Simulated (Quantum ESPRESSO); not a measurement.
# FeS2: which magnetic order is lowest

Aim: find out which collinear order of FeS2 costs least.

Calculated with Quantum ESPRESSO 7.5; LDA; plane waves with GBRV 1.5 LDA potentials, no spin-orbit coupling.

### Step 1. Starting point

Symmetry: Pa-3, No. 205, cubic system. Conventional cell: a = 5.418 Å, b = 5.418 Å, c = 5.418 Å, α = 90.00°, β = 90.00°, γ = 90.00°. Fe has 6 S at 2.26 Å nearest. S has 1 S at 2.16 Å and 3 Fe at 2.26 Å nearest. Farther neighbours and most contacts between anions are not listed.

The cell comes from the Crystallography Open Database.

### Step 2. Start 1: ferro ++++

The signs are those of the starting moments on the seeded atoms, the atoms that are given a moment.

pw.in

```
&CONTROL
  calculation = 'scf'
  prefix = 'pwscf'
  outdir = './tmp'
  pseudo_dir = './pseudo'
  disk_io = 'nowf'
/
&SYSTEM
  ibrav = 0
  celldm(1) = 8
  nat = 12
  ntyp = 2
  ecutwfc = 40
  ecutrho = 280
  nbnd = 80
  occupations = 'smearing'
  smearing = 'fd'
  degauss = 0.00367493
  nspin = 2
  starting_magnetization(1) = 0.25
  starting_magnetization(2) = 0
/
&ELECTRONS
  conv_thr = 2.4d-08
  electron_maxstep = 150
  mixing_beta = 0.3
/
ATOMIC_SPECIES
Fe     55.8450 fe_lda_v1.5.uspp.F.UPF
S      32.0600 s_lda_v1.4.uspp.F.UPF
CELL_PARAMETERS alat
   1.2797697747497    0.0000000000000    0.0000000000000
   0.0000000000000    1.2797697747497    0.0000000000000
   0.0000000000000    0.0000000000000    1.2797697747497
ATOMIC_POSITIONS crystal
Fe      0.0000000000    0.0000000000    0.0000000000
Fe      0.5000000000    0.0000000000    0.5000000000
Fe      0.5000000000    0.5000000000    0.0000000000
Fe      0.0000000000    0.5000000000    0.5000000000
S       0.3848200000    0.3848200000    0.3848200000
S       0.1151800000    0.6151800000    0.8848200000
S       0.8848200000    0.1151800000    0.6151800000
S       0.6151800000    0.8848200000    0.1151800000
S       0.6151800000    0.6151800000    0.6151800000
S       0.8848200000    0.3848200000    0.1151800000
S       0.1151800000    0.8848200000    0.3848200000
S       0.3848200000    0.1151800000    0.8848200000
K_POINTS automatic
4 4 4 0 0 0
```

Run with:

```sh
$ OMP_NUM_THREADS=1 mpirun -n 4 pw.x -nk 4 -in pw.in > pw.out
```

The log of the run:

```text
Program PWSCF v.7.5 starts

     Message from routine setup:
     using ibrav=0 with symmetry is DISCOURAGED, use correct ibrav instead

     K-points division:     npool     =       4
     Subspace diagonalization in iterative solution of the eigenvalue problem:

     G-vector sticks info
     --------------------
     sticks:   dense  smooth     PW     G-vecs:    dense   smooth      PW
     Sum        2337    1329    385                84823    36449    5743

     Using Slab Decomposition

     bravais-lattice index     =            0
     lattice parameter (alat)  =       8.0000  a.u.
     unit-cell volume          =    1073.1625 (a.u.)^3
     number of atoms/cell      =           12
     number of atomic types    =            2
     number of electrons       =       112.00
     number of Kohn-Sham states=           80
     kinetic-energy cutoff     =      40.0000  Ry
     charge density cutoff     =     280.0000  Ry
     scf convergence threshold =      2.4E-08
     mixing beta               =       0.3000
     number of iterations used =            8  plain     mixing
     Exchange-correlation=  SLA  PZ   NOGX NOGC
                           (   1   1   0   0   0   0   0)

     celldm(1)=   8.000000  celldm(2)=   0.000000  celldm(3)=   0.000000
     celldm(4)=   0.000000  celldm(5)=   0.000000  celldm(6)=   0.000000

     crystal axes: (cart. coord. in units of alat)
               a(1) = (   1.279770   0.000000   0.000000 )
               a(2) = (   0.000000   1.279770   0.000000 )
               a(3) = (   0.000000   0.000000   1.279770 )

     reciprocal axes: (cart. coord. in units 2 pi/alat)
               b(1) = (  0.781391  0.000000  0.000000 )
               b(2) = (  0.000000  0.781391  0.000000 )
               b(3) = (  0.000000  0.000000  0.781391 )

     PseudoPot. # 1 for Fe read from file:
     fe_lda_v1.5.uspp.F.UPF
     Pseudo is Ultrasoft + core correction, Zval = 16.0
     Generated by new atomic code, or converted to UPF format
     Using radial grid of  861 points,  6 beta functions with:
                l(1) =   0
                l(2) =   0
                l(3) =   1
                l(4) =   1
                l(5) =   2
                l(6) =   2
     Q(r) pseudized with  8 coefficients,  rinner =    1.000   1.000   1.000
                                                       1.000   1.000

     PseudoPot. # 2 for S  read from file:
     s_lda_v1.4.uspp.F.UPF
     Pseudo is Ultrasoft + core correction, Zval =  6.0
     Generated by new atomic code, or converted to UPF format
     Using radial grid of  907 points,  6 beta functions with:
                l(1) =   0
                l(2) =   0
                l(3) =   1
                l(4) =   1
                l(5) =   2
                l(6) =   2
     Q(r) pseudized with  8 coefficients,  rinner =    1.300   1.300   1.300
                                                       1.300   1.300

     atomic species   valence    mass     pseudopotential
     Fe               16.00    55.84500     Fe( 1.00)
     S                 6.00    32.06000     S ( 1.00)

     Starting magnetic structure
     atomic species   magnetization
     Fe              0.250
     S               0.000

     24 Sym. Ops., with inversion, found (18 have fractional translation)

   Cartesian axes

     site n.     atom                  positions (alat units)
         1        Fe     tau(   1) = (   0.0000000   0.0000000   0.0000000  )
         2        Fe     tau(   2) = (   0.6398849   0.0000000   0.6398849  )
         3        Fe     tau(   3) = (   0.6398849   0.6398849   0.0000000  )
         4        Fe     tau(   4) = (   0.0000000   0.6398849   0.6398849  )
         5        S      tau(   5) = (   0.4924810   0.4924810   0.4924810  )
         6        S      tau(   6) = (   0.1474039   0.7872888   1.1323659  )
         7        S      tau(   7) = (   1.1323659   0.1474039   0.7872888  )
         8        S      tau(   8) = (   0.7872888   1.1323659   0.1474039  )
         9        S      tau(   9) = (   0.7872888   0.7872888   0.7872888  )
        10        S      tau(  10) = (   1.1323659   0.4924810   0.1474039  )
        11        S      tau(  11) = (   0.1474039   1.1323659   0.4924810  )
        12        S      tau(  12) = (   0.4924810   0.1474039   1.1323659  )

     number of k points=    11  Fermi-Dirac smearing, width (Ry)=  0.0037
                       cart. coord. in units 2pi/alat
        k(    1) = (   0.0000000   0.0000000   0.0000000), wk =   0.0156250
        k(    2) = (   0.0000000   0.0000000   0.1953476), wk =   0.0937500
        k(    3) = (   0.0000000   0.0000000  -0.3906953), wk =   0.0468750
        k(    4) = (   0.0000000   0.1953476   0.1953476), wk =   0.1875000
        k(    5) = (   0.0000000   0.1953476  -0.3906953), wk =   0.0937500
        [... 6 further k-points ...]

     Dense  grid:    84823 G-vectors     FFT dimensions: (  60,  60,  60)

     Smooth grid:    36449 G-vectors     FFT dimensions: (  48,  48,  48)

     Check: negative core charge=   -0.000026
     Generating pointlists ...
     new r_m :   0.2206 (alat units)  1.7648 (a.u.) for type    1
     new r_m :   0.2106 (alat units)  1.6851 (a.u.) for type    2

     Initial potential from superposition of free atoms

     starting charge     107.9997, renormalised to     112.0000
     Starting wfcs are   84 randomized atomic wfcs

     Self-consistent Calculation

     iteration #  1     ecut=    40.00 Ry     beta= 0.30
     Davidson diagonalization with overlap
     ethr =  1.00E-02,  avg # of iterations =  5.5

     total energy              =   -1194.16461748 Ry
     estimated scf accuracy    <       1.15350255 Ry

     total magnetization       =     6.22 Bohr mag/cell
     absolute magnetization    =     9.18 Bohr mag/cell

     iteration #  2     ecut=    40.00 Ry     beta= 0.30
     Davidson diagonalization with overlap
     ethr =  1.03E-03,  avg # of iterations =  1.8

     total energy              =   -1194.22930437 Ry
     estimated scf accuracy    <       0.90887950 Ry

     total magnetization       =     4.36 Bohr mag/cell
     absolute magnetization    =     7.54 Bohr mag/cell

     iteration #  3     ecut=    40.00 Ry     beta= 0.30
     Davidson diagonalization with overlap
     ethr =  8.11E-04,  avg # of iterations =  1.6

     total energy              =   -1194.34566892 Ry
     estimated scf accuracy    <       0.48329888 Ry

     total magnetization       =     4.54 Bohr mag/cell
     absolute magnetization    =     7.71 Bohr mag/cell

     [... further iterations left out ...]

     iteration # 12     ecut=    40.00 Ry     beta= 0.30
     Davidson diagonalization with overlap
     ethr =  7.08E-08,  avg # of iterations =  2.6

     total energy              =   -1194.62791697 Ry
     estimated scf accuracy    <       0.00000952 Ry

     total magnetization       =    -0.00 Bohr mag/cell
     absolute magnetization    =     0.01 Bohr mag/cell

     iteration # 13     ecut=    40.00 Ry     beta= 0.30
     Davidson diagonalization with overlap
     ethr =  8.50E-09,  avg # of iterations =  4.5

     total energy              =   -1194.62792279 Ry
     estimated scf accuracy    <       0.00000228 Ry

     total magnetization       =     0.00 Bohr mag/cell
     absolute magnetization    =     0.01 Bohr mag/cell

     iteration # 14     ecut=    40.00 Ry     beta= 0.30
     Davidson diagonalization with overlap
     ethr =  2.04E-09,  avg # of iterations =  2.1

     total energy              =   -1194.62792331 Ry
     estimated scf accuracy    <       0.00000014 Ry

     total magnetization       =    -0.00 Bohr mag/cell
     absolute magnetization    =     0.00 Bohr mag/cell

     iteration # 15     ecut=    40.00 Ry     beta= 0.30
     Davidson diagonalization with overlap
     ethr =  1.23E-10,  avg # of iterations =  4.5

     Magnetic moment per site  (integrated on atomic sphere of radius R)
     atom   1 (R=0.221)  charge= 14.0641  magn=  0.0000
     atom   2 (R=0.221)  charge= 14.0641  magn=  0.0000
     atom   3 (R=0.221)  charge= 14.0641  magn=  0.0000
     atom   4 (R=0.221)  charge= 14.0641  magn=  0.0000
     atom   5 (R=0.211)  charge=  3.3941  magn= -0.0000
     atom   6 (R=0.211)  charge=  3.3941  magn= -0.0000
     atom   7 (R=0.211)  charge=  3.3941  magn= -0.0000
     atom   8 (R=0.211)  charge=  3.3941  magn= -0.0000
     atom   9 (R=0.211)  charge=  3.3941  magn= -0.0000
     atom  10 (R=0.211)  charge=  3.3941  magn= -0.0000
     atom  11 (R=0.211)  charge=  3.3941  magn= -0.0000
     atom  12 (R=0.211)  charge=  3.3941  magn= -0.0000

     End of self-consistent calculation

     [... lines left out ...]
     the Fermi energy is    12.7346 ev

!    total energy              =   -1194.62792341 Ry
     estimated scf accuracy    <          6.3E-09 Ry
     smearing contrib. (-TS)   =      -0.00003611 Ry
     internal energy E=F+TS    =   -1194.62788731 Ry

     The total energy is F=E-TS. E is the sum of the following terms:
     one-electron contribution =    -651.79155913 Ry
     hartree contribution      =     385.96352389 Ry
     xc contribution           =    -183.31779504 Ry
     ewald contribution        =    -745.48205702 Ry

     total magnetization       =    -0.00 Bohr mag/cell
     absolute magnetization    =     0.00 Bohr mag/cell

     convergence has been achieved in  15 iterations

=------------------------------------------------------------------------------=
   JOB DONE.
=------------------------------------------------------------------------------=
```

It took 97 s on 4 MPI ranks of Arm Neoverse V1, shared host; peak memory 0.85 GiB.

The spin moment in the atom's sphere vanishes on all atoms.

This step gave:

- smearing term TS: 4.91e-4 eV
- magnetization: 0 μB
- absolute magnetization: 0 μB
- final state: non-magnetic

(Continued in part 2 of 2.)

[Logs and program files are shortened in this print: banners, set-up blocks, solver, clock and traceback lines can be left out without a mark of their own.]

[Logs are printed without paths, hosts, clocks, repeated set-up lines and the standing remarks that a program may print on its own settings, such as how far it seeks lower states.]

[Hosts, paths, dates, database ids (printed as entryN), source tags and the programs' standing remarks are cut or masked in the printed files.]

[Where a cell is said to come from a database of computed structures, the database is the Materials Project.]
